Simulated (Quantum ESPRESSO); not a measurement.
# Thickness dependence of 1T-TiSe2, part 5 of 7

Aim: screening, gap and ionisation potential of 1T-TiSe2 against the number of layers.

Quantum ESPRESSO 7.5; plane-wave DFT, PBE, GBRV ultrasoft pseudopotentials.

So far. Step 7 (Electrostatic potential, 1 layer): The slope in the vacuum is 0.100 eV/Å for an applied 0.10 V/Å, as it should be. Step 8 (Band structure, 1 layer: no field): By band count these two levels touch or overlap: there is no gap, and they are no band edges.

## 10. Variable-cell relaxation, 2 layers

Level of this step: plane-wave DFT, PBE-D3(BJ), GBRV ultrasoft pseudopotentials (Quantum ESPRESSO 7.5).

System of this step: 1T-TiSe2, 2 layers, AA stacking. The cell holds 6 atoms: 4 Se and 2 Ti. Its edges and angles: a = 3.540 Å, b = 3.540 Å, c = 27.110 Å, α = 90.0°, β = 90.0°, γ = 120.0°. It derives from TiSe2. Vacuum lies along c.

Input file n2.relax.in:

```
&control
  prefix = 'n2.relax'
  outdir = './out'
  pseudo_dir = './pseudo'
  nstep = 50
  forc_conv_thr = 0.0004
  calculation = 'vc-relax'
  etot_conv_thr = 1e-06
/
&system
  ibrav = 0
  nat = 6
  ntyp = 2
  ecutwfc = 50
  ecutrho = 250
  vdw_corr = 'grimme-d3'
  dftd3_version = 4
  occupations = 'smearing'
  smearing = 'fd'
  degauss = 0.004
/
&electrons
  conv_thr = 1e-09
  mixing_beta = 0.4
  electron_maxstep = 120
  mixing_mode = 'plain'
/
&ions
/
&cell
  cell_dofree = '2Dxy'
  press_conv_thr = 0.3
/
ATOMIC_SPECIES
  Se  78.9710  se_pbe_v1.uspp.F.UPF
  Ti  47.8670  ti_pbe_v1.4.uspp.F.UPF
CELL_PARAMETERS angstrom
  3.54000000000000 0.00000000000000 0.00000000000000
  -1.77000000000000 3.06572992939691 0.00000000000000
  0.00000000000000 0.00000000000000 27.10987518240973
ATOMIC_POSITIONS crystal
  Se  0.666666666667 0.333333333333 0.313538883628
  Ti  0.000000000000 0.000000000000 0.376337726639
  Se  0.333333333333 0.666666666667 0.439136569649
  Se  0.666666666667 0.333333333333 0.560863430351
  Ti  0.000000000000 0.000000000000 0.623662273361
  Se  0.333333333333 0.666666666667 0.686461116372
K_POINTS automatic
  12 12 1 0 0 0
```

On the command line:

```
OMP_NUM_THREADS=1 mpirun -n 4 pw.x -nk 4 -in n2.relax.in > n2.relax.out
```

The program printed:

```text
[banner, memory and clock lines left out]
Program PWSCF v.7.5 starts

          URL

     Message from routine setup:
     using ibrav=0 with symmetry is DISCOURAGED, use correct ibrav instead

     G-vector sticks info

     bravais-lattice index     =            0
     lattice parameter (alat)  =       6.6896  a.u.
     unit-cell volume          =    1985.4606 (a.u.)^3
     number of atoms/cell      =            6
     number of atomic types    =            2
     number of electrons       =        48.00
     number of Kohn-Sham states=           29
     kinetic-energy cutoff     =      50.0000  Ry
     charge density cutoff     =     250.0000  Ry
     scf convergence threshold =      1.0E-09
     mixing beta               =       0.4000
     number of iterations used =            8  plain     mixing
     energy convergence thresh.=      1.0E-06
     force convergence thresh. =      4.0E-04
     press convergence thresh. =      3.0E-01
     Exchange-correlation=  SLA  PW   PBX  PBC
                           (   1   4   3   4   0   0   0)
     nstep                     =           50

     celldm(1)=   6.689630  celldm(2)=   0.000000  celldm(3)=   0.000000
     celldm(4)=   0.000000  celldm(5)=   0.000000  celldm(6)=   0.000000

     crystal axes: (cart. coord. in units of alat)
               a(1) = (   1.000000   0.000000   0.000000 )
               a(2) = (  -0.500000   0.866025   0.000000 )
               a(3) = (   0.000000   0.000000   7.658157 )

     reciprocal axes: (cart. coord. in units 2 pi/alat)
               b(1) = (  1.000000  0.577350 -0.000000 )
               b(2) = (  0.000000  1.154701  0.000000 )
               b(3) = (  0.000000 -0.000000  0.130580 )

     PseudoPot. # 1 for Se read from file:
     ./pseudo/se_pbe_v1.uspp.F.UPF
     Pseudo is Ultrasoft + core correction, Zval =  6.0
     Generated by new atomic code, or converted to UPF format
     Using radial grid of  877 points,  6 beta functions with:
                l(1) =   0
                l(2) =   0
                l(3) =   1
                l(4) =   1
                l(5) =   2
                l(6) =   2
     Q(r) pseudized with  8 coefficients,  rinner =    1.300   1.300   1.300
                                                       1.300   1.300

     PseudoPot. # 2 for Ti read from file:
     ./pseudo/ti_pbe_v1.4.uspp.F.UPF
     Pseudo is Ultrasoft + core correction, Zval = 12.0
     Generated by new atomic code, or converted to UPF format
     Using radial grid of  851 points,  6 beta functions with:
                l(1) =   0
                l(2) =   0
                l(3) =   1
                l(4) =   1
                l(5) =   2
                l(6) =   2
     Q(r) pseudized with  6 coefficients,  rinner =    1.000   1.000   1.000
                                                       1.000   1.000

     atomic species   valence    mass     pseudopotential
     Se                6.00    78.97100     Se( 1.00)
     Ti               12.00    47.86700     Ti( 1.00)

     12 Sym. Ops., with inversion, found

   Cartesian axes

     site n.     atom                  positions (alat units)
         1        Se     tau(   1) = (   0.5000000   0.2886751   2.4011299  )
         2        Ti     tau(   2) = (   0.0000000   0.0000000   2.8820533  )
         3        Se     tau(   3) = (  -0.0000000   0.5773503   3.3629767  )
         4        Se     tau(   4) = (   0.5000000   0.2886751   4.2951801  )
         5        Ti     tau(   5) = (   0.0000000   0.0000000   4.7761035  )
         6        Se     tau(   6) = (  -0.0000000   0.5773503   5.2570269  )

     DFT-D3 Dispersion Correction (3-body terms):
       Reference C6 values for interpolation:

         atom   Coordination number   C6
         Ti         0.000          2723.84
         Ti         1.830           604.00
         Ti         3.868           643.18
         Se         0.000           427.35
         Se         0.990           427.57
         Se         1.981           421.05

       Values used:

         atom   Coordination number  R0_AB[au]  C6      C8
         Se         3.240            3.332    421.05  29958.36
         Ti         6.948            3.557    643.18  76289.64
         Se         3.307            3.332    421.05  29958.36
         Se         3.307            3.332    421.05  29958.36
         Ti         6.948            3.557    643.18  76289.64
         Se         3.240            3.332    421.05  29958.36

         Molecular C6 ( Ry / a.u.^6 ) =     17539.34

     number of k points=    19  Fermi-Dirac smearing, width (Ry)=  0.0040
                       cart. coord. in units 2pi/alat
        k(    1) = (   0.0000000   0.0000000   0.0000000), wk =   0.0138889
        k(    2) = (   0.0000000   0.0962250   0.0000000), wk =   0.0833333
        k(    3) = (   0.0000000   0.1924501   0.0000000), wk =   0.0833333
        k(    4) = (   0.0000000   0.2886751   0.0000000), wk =   0.0833333
        k(    5) = (   0.0000000   0.3849002   0.0000000), wk =   0.0833333
        k(    6) = (   0.0000000   0.4811252   0.0000000), wk =   0.0833333
        k(    7) = (   0.0000000  -0.5773503   0.0000000), wk =   0.0416667
        k(    8) = (   0.0833333   0.1443376   0.0000000), wk =   0.0833333
        k(    9) = (   0.0833333   0.2405626   0.0000000), wk =   0.1666667
        k(   10) = (   0.0833333   0.3367877   0.0000000), wk =   0.1666667
        k(   11) = (   0.0833333   0.4330127   0.0000000), wk =   0.1666667
        k(   12) = (   0.0833333   0.5292377   0.0000000), wk =   0.1666667
        k(   13) = (   0.1666667   0.2886751   0.0000000), wk =   0.0833333
        k(   14) = (   0.1666667   0.3849002   0.0000000), wk =   0.1666667
        k(   15) = (   0.1666667   0.4811252   0.0000000), wk =   0.1666667
        k(   16) = (   0.1666667   0.5773503   0.0000000), wk =   0.0833333
        k(   17) = (   0.2500000   0.4330127   0.0000000), wk =   0.0833333
        k(   18) = (   0.2500000   0.5292377   0.0000000), wk =   0.1666667
        k(   19) = (   0.3333333   0.5773503   0.0000000), wk =   0.0277778

     Dense  grid:   132569 G-vectors     FFT dimensions: (  36,  36, 270)

     Smooth grid:    94551 G-vectors     FFT dimensions: (  32,  32, 240)

     Check: negative core charge=   -0.000001

     Initial potential from superposition of free atoms

     starting charge      45.9996, renormalised to      48.0000

     negative rho (up, down):  3.961E-03 0.000E+00
     Starting wfcs are   36 randomized atomic wfcs

     per-process dynamical memory:   126.7 Mb

     Self-consistent Calculation

[...]
-56.9201 -56.9201 -33.2138 -33.2138 -33.1573 -33.1573 -33.1428 -33.1427
   -12.3362 -12.0734 -11.8066 -11.6718  -3.8687  -3.7172  -3.3560  -3.0236
    -2.8156  -2.1372  -1.6497  -1.5144  -1.1816  -0.5430  -0.4896  -0.3098
     0.6823   0.8196   2.0833   2.1437   2.2357

          k = 0.0000 0.4863 0.0000 ( 11851 PWs)   bands (ev):

   -56.9185 -56.9185 -33.2315 -33.2314 -33.1613 -33.1613 -33.1388 -33.1388
   -12.0130 -11.7954 -11.6404 -11.5803  -4.3950  -4.3298  -3.6908  -3.2747
    -2.4679  -2.0163  -1.7550  -1.6048  -1.5462  -0.8286  -0.5419  -0.3289
     0.5596   0.7084   2.0659   2.0865   2.3759

          k =-0.0000-0.5836 0.0000 ( 11802 PWs)   bands (ev):

   -56.9180 -56.9180 -33.2379 -33.2379 -33.1628 -33.1628 -33.1374 -33.1374
   -11.8760 -11.7020 -11.5710 -11.5413  -4.6119  -4.6090  -3.7728  -3.3567
    -2.2133  -2.1217  -1.7991  -1.6446  -1.6163  -0.9011  -0.5515  -0.3238
     0.5142   0.6663   2.0607   2.0621   2.4466

          k = 0.0842 0.1459 0.0000 ( 11909 PWs)   bands (ev):

   -56.9248 -56.9248 -33.1592 -33.1591 -33.1548 -33.1547 -33.1452 -33.1452
   -13.1120 -12.8121 -12.2174 -11.9471  -4.2425  -3.3584  -2.4551  -2.1100
    -1.5511  -1.5351  -0.7026  -0.6041  -0.5040  -0.0171   0.0216   0.2316
     1.2419   1.3409   1.8300   1.8328   1.9115

          k = 0.0842 0.2432 0.0000 ( 11920 PWs)   bands (ev):

   -56.9230 -56.9230 -33.1794 -33.1794 -33.1516 -33.1516 -33.1494 -33.1494
   -12.8378 -12.5459 -12.0695 -11.8415  -3.9341  -3.1764  -2.8775  -2.4871
    -1.8577  -1.7438  -1.4639  -1.3068  -0.6539  -0.4942  -0.3880   0.0329
     1.1566   1.2687   1.9038   2.0027   2.1245

          k = 0.0842 0.3404 0.0000 ( 11884 PWs)   bands (ev):

   -56.9209 -56.9209 -33.2027 -33.2027 -33.1576 -33.1576 -33.1447 -33.1446
   -12.4825 -12.2079 -11.8821 -11.7174  -3.7280  -3.3737  -3.1082  -2.9173
    -2.6756  -2.1863  -1.6517  -1.5631  -0.8791  -0.7899  -0.6889  -0.3522
     1.0142   1.1524   1.9590   2.0857   2.2652

          k = 0.0842 0.4377 0.0000 ( 11856 PWs)   bands (ev):

   -56.9190 -56.9190 -33.2227 -33.2227 -33.1632 -33.1632 -33.1401 -33.1401
   -12.1261 -11.8853 -11.6975 -11.6100  -4.0715  -3.9985  -3.5566  -3.1778
    -2.6212  -2.0256  -1.7970  -1.7519  -1.2555  -0.9757  -0.7895  -0.7469
     0.9131   1.0712   2.0272   2.0932   2.3324

          k = 0.0842 0.5350 0.0000 ( 11819 PWs)   bands (ev):

   -56.9180 -56.9180 -33.2342 -33.2342 -33.1665 -33.1665 -33.1374 -33.1374
   -11.8848 -11.7006 -11.5735 -11.5431  -4.4903  -4.4568  -3.7218  -3.3290
    -2.2826  -2.0529  -1.8857  -1.8085  -1.4744  -1.0504  -0.9337  -0.8153
     0.8493   1.0174   2.0635   2.0842   2.3914

          k = 0.1685 0.2918 0.0000 ( 11865 PWs)   bands (ev):

   -56.9212 -56.9212 -33.1969 -33.1969 -33.1594 -33.1594 -33.1453 -33.1453
   -12.5346 -12.2563 -11.9091 -11.7341  -3.6980  -3.2167  -3.0390  -2.7962
    -2.4965  -2.2019  -1.6386  -1.4550  -1.1744  -1.1676  -0.5945  -0.3032
     1.2762   1.3760   1.8302   2.0024   2.2878

          k = 0.1685 0.3891 0.0000 ( 11833 PWs)   bands (ev):

   -56.9193 -56.9193 -33.2135 -33.2135 -33.1686 -33.1686 -33.1408 -33.1408
   -12.1917 -11.9394 -11.7302 -11.6269  -3.7476  -3.6193  -3.3541  -3.1424
    -2.6805  -2.0483  -1.9280  -1.8366  -1.5169  -1.4549  -0.9518  -0.7308
     1.3201   1.4455   1.8683   2.0960   2.3348

          k = 0.1685 0.4863 0.0000 ( 11813 PWs)   bands (ev):

   -56.9180 -56.9180 -33.2252 -33.2252 -33.1756 -33.1756 -33.1375 -33.1374
   -11.9014 -11.6992 -11.5783 -11.5463  -4.1335  -4.0971  -3.6143  -3.2915
    -2.3511  -2.1600  -2.0954  -1.9237  -1.6848  -1.5339  -1.3174  -1.0583
     1.2855   1.4699   1.9933   2.1381   2.3089

          k = 0.1685 0.5836 0.0000 ( 11788 PWs)   bands (ev):

   -56.9175 -56.9175 -33.2294 -33.2294 -33.1782 -33.1782 -33.1362 -33.1362
   -11.7776 -11.6312 -11.5142 -11.5044  -4.3288  -4.3029  -3.6499  -3.3325
    -2.2802  -2.2685  -2.0375  -1.9727  -1.7343  -1.5260  -1.4653  -1.1514
     1.2520   1.4457   2.1105   2.1250   2.2951

          k = 0.2527 0.4377 0.0000 ( 11808 PWs)   bands (ev):

   -56.9180 -56.9180 -33.2191 -33.2191 -33.1817 -33.1817 -33.1375 -33.1374
   -11.9094 -11.6991 -11.5806 -11.5477  -3.8269  -3.8254  -3.5759  -3.3379
    -2.4576  -2.3100  -2.2971  -1.9845  -1.9339  -1.6765  -1.2274  -1.1799
     1.6096   1.6106   1.8821   2.1413   2.2713

          k = 0.2527 0.5350 0.0000 ( 11797 PWs)   bands (ev):

   -56.9172 -56.9172 -33.2199 -33.2199 -33.1917 -33.1917 -33.1356 -33.1355
   -11.7185 -11.5983 -11.4792 -11.4775  -3.9728  -3.9363  -3.5712  -3.3513
    -2.8500  -2.7197  -2.1928  -2.0339  -1.9190  -1.5999  -1.5647  -1.3968
     1.6104   1.7383   1.9971   2.1800   2.1992

          k = 0.3369 0.5836 0.0000 ( 11802 PWs)   bands (ev):

   -56.9169 -56.9169 -33.2081 -33.2081 -33.2075 -33.2075 -33.1349 -33.1348
   -11.6137 -11.6137 -11.4384 -11.4384  -3.6467  -3.6467  -3.6224  -3.3066
    -3.3066  -3.2781  -2.3167  -1.9159  -1.8231  -1.8231  -1.5496  -1.5496
     1.8303   1.8348   2.0039   2.0039   2.2219

     the Fermi energy is     0.5976 ev

!    total energy              =    -413.55900786 Ry
     estimated scf accuracy    <          2.2E-11 Ry
     smearing contrib. (-TS)   =      -0.00115791 Ry
     internal energy E=F+TS    =    -413.55784996 Ry

     The total energy is F=E-TS. E is the sum of the following terms:
     one-electron contribution =   -2428.71695945 Ry
     hartree contribution      =    1218.14259430 Ry
     xc contribution           =    -154.98029977 Ry
     ewald contribution        =     952.15412165 Ry
     DFT-D3 Dispersion         =      -0.15730669 Ry

     convergence has been achieved in  16 iterations

     negative rho (up, down):  3.058E-03 0.000E+00

     Forces acting on atoms (cartesian axes, Ry/au):

     atom    1 type  1   force =    -0.00000000   -0.00000000   -0.00183841
     atom    2 type  2   force =     0.00000000    0.00000000   -0.00076997
     atom    3 type  1   force =    -0.00000000    0.00000000    0.00225487
     atom    4 type  1   force =     0.00000000    0.00000000   -0.00225487
     atom    5 type  2   force =    -0.00000000   -0.00000000    0.00076997
     atom    6 type  1   force =     0.00000000   -0.00000000    0.00183841

     Total force =     0.004256     Total SCF correction =     0.000010

     Computing stress (Cartesian axis) and pressure

     negative rho (up, down):  3.058E-03 0.000E+00
          total   stress  (Ry/bohr**3)                   (kbar)     P=       -0.72
  -0.00001422  -0.00000000   0.00000000           -2.09       -0.00        0.00
  -0.00000000  -0.00001422   0.00000000           -0.00       -2.09        0.00
  -0.00000000  -0.00000000   0.00001385           -0.00       -0.00        2.04

     Energy error            =      9.6E-04 Ry
     Gradient error          =      2.3E-03 Ry/Bohr
     Cell gradient error     =      2.1E+00 kbar

     number of scf cycles    =  21
     number of bfgs steps    =  20

     enthalpy           old  =    -413.5580445974 Ry
     enthalpy           new  =    -413.5590078625 Ry

     CASE: enthalpy          _new < enthalpy          _old

     new trust radius        =       0.0565276182 bohr
     new conv_thr            =            5.6E-11 Ry

     new unit-cell volume =   1919.83316 a.u.^3 (   284.48992 Ang^3 )
     density =      2.40257 g/cm^3

CELL_PARAMETERS (angstrom)
   3.481002771  -0.000000000   0.000000000
  -1.740501385   3.014636830   0.000000000
   0.000000000   0.000000000  27.109875182

ATOMIC_POSITIONS (crystal)
Se               0.6666666667        0.3333333333        0.3325914417
Ti              -0.0000000000       -0.0000000000        0.3905419392
Se               0.3333333333        0.6666666667        0.4477299955
Se               0.6666666667        0.3333333333        0.5522700045
Ti              -0.0000000000       -0.0000000000        0.6094580608
Se               0.3333333333        0.6666666667        0.6674085583

     XML data file
     NEW-OLD atomic charge density approx. for the potential
     New effective cutoffs (rho, wfc):  258.17   51.71

     negative rho (up, down):  3.048E-03 0
```

Wall time 28 min (4 MPI ranks of Arm Neoverse V1, shared host); peak memory 1.1 GiB; 1.9 h of CPU time.

Relaxation path (22 of 26):

| step | energy less that of the first step (eV) | largest force (eV/Å) | volume (Å³) |
| --- | --- | --- | --- |
| 1 | 0.0000 | 1.4792 | 294.21 |
| 2 | -0.2100 | 1.1824 | 291.10 |
| 3 | -0.3801 | 0.8263 | 287.74 |
| 5 | -0.5122 | 0.0503 | 281.60 |
| 6 | -0.5126 | 0.0578 | 281.79 |
| 7 | -0.5131 | 0.0618 | 282.00 |
| 8 | -0.5139 | 0.0632 | 282.24 |
| 9 | -0.5149 | 0.0626 | 282.56 |
| 11 | -0.5180 | 0.0579 | 283.56 |
| 12 | -0.5205 | 0.0610 | 284.37 |
| 13 | -0.5236 | 0.0641 | 285.49 |
| 14 | -0.5272 | 0.0667 | 287.03 |
| 15 | -0.5309 | 0.0753 | 289.11 |
| 16 | -0.5342 | 0.0964 | 291.03 |
| 18 | -0.5461 | 0.1268 | 293.37 |
| 19 | -0.5585 | 0.1232 | 293.82 |
| 20 | -0.5730 | 0.0730 | 291.70 |
| 21 | -0.5861 | 0.0580 | 287.95 |
| 22 | -0.5898 | 0.0253 | 284.49 |
| 24 | -0.5899 | 0.0065 | 284.72 |
| 25 | -0.5899 | 0.0011 | 284.72 |
| 26 | -0.5898 | 0.0014 | 284.72 |

| cell as run | before | after | change |
| --- | --- | --- | --- |
| a (Å) | 3.540 | 3.482 | -1.6 % |
| b (Å) | 3.540 | 3.482 | -1.6 % |

The atoms that moved most (Å, along periodic axes as changes of fractional coordinates times the final cell, across vacuum about the mean position):

| atom | dx | dy | dz | length |
| --- | --- | --- | --- | --- |
| Se1 | 0.000 | 0.000 | 0.510 | 0.510 |
| Se6 | 0.000 | 0.000 | -0.510 | 0.510 |
| Ti5 | 0.000 | 0.000 | -0.379 | 0.379 |
| Ti2 | 0.000 | 0.000 | 0.379 | 0.379 |
| Se4 | 0.000 | 0.000 | -0.229 | 0.229 |
| Se3 | 0.000 | 0.000 | 0.229 | 0.229 |

Final coordinates:

```cif
data_structure
_symmetry_space_group_name_H-M 'P 1'
_symmetry_Int_Tables_number 1
_cell_length_a 3.4824
_cell_length_b 3.4824
_cell_length_c 27.1099
_cell_angle_alpha 90.000
_cell_angle_beta 90.000
_cell_angle_gamma 120.000
_cell_volume 284.72
loop_
_atom_site_label
_atom_site_type_symbol
_atom_site_fract_x
_atom_site_fract_y
_atom_site_fract_z
_atom_site_occupancy
Se1 Se 0.66667 0.33333 0.33235 1
Ti2 Ti 0.00000 0.00000 0.39030 1
Se3 Se 0.33333 0.66667 0.44759 1
Se4 Se 0.66667 0.33333 0.55241 1
Ti5 Ti 0.00000 0.00000 0.60970 1
Se6 Se 0.33333 0.66667 0.66765 1
```

 The last row is no step: it is a fresh SCF in the final cell with a new plane-wave basis, +0 meV from the row before.

This step gave:

| Property | Result |
| --- | --- |
| free energy | -5626.7606 eV |
| energy at zero smearing | -5626.7524 eV |
| Fermi energy | 0.68 eV |

(Part 5 of 7 ends here.)

[Logs are printed without paths, hosts, clocks, repeated set-up lines and the standing remarks that a program may print on its own settings, such as how far it seeks lower states.]

[Hosts, paths, dates, database ids (printed as entryN), source tags and the programs' standing remarks are cut or masked in the printed files.]

[Maps of the electrostatic potential energy from the unnamed code leave out the sawtooth potential of an applied field or a dipole correction, so their vacuum need not be flat; planar profiles and work functions include it.]
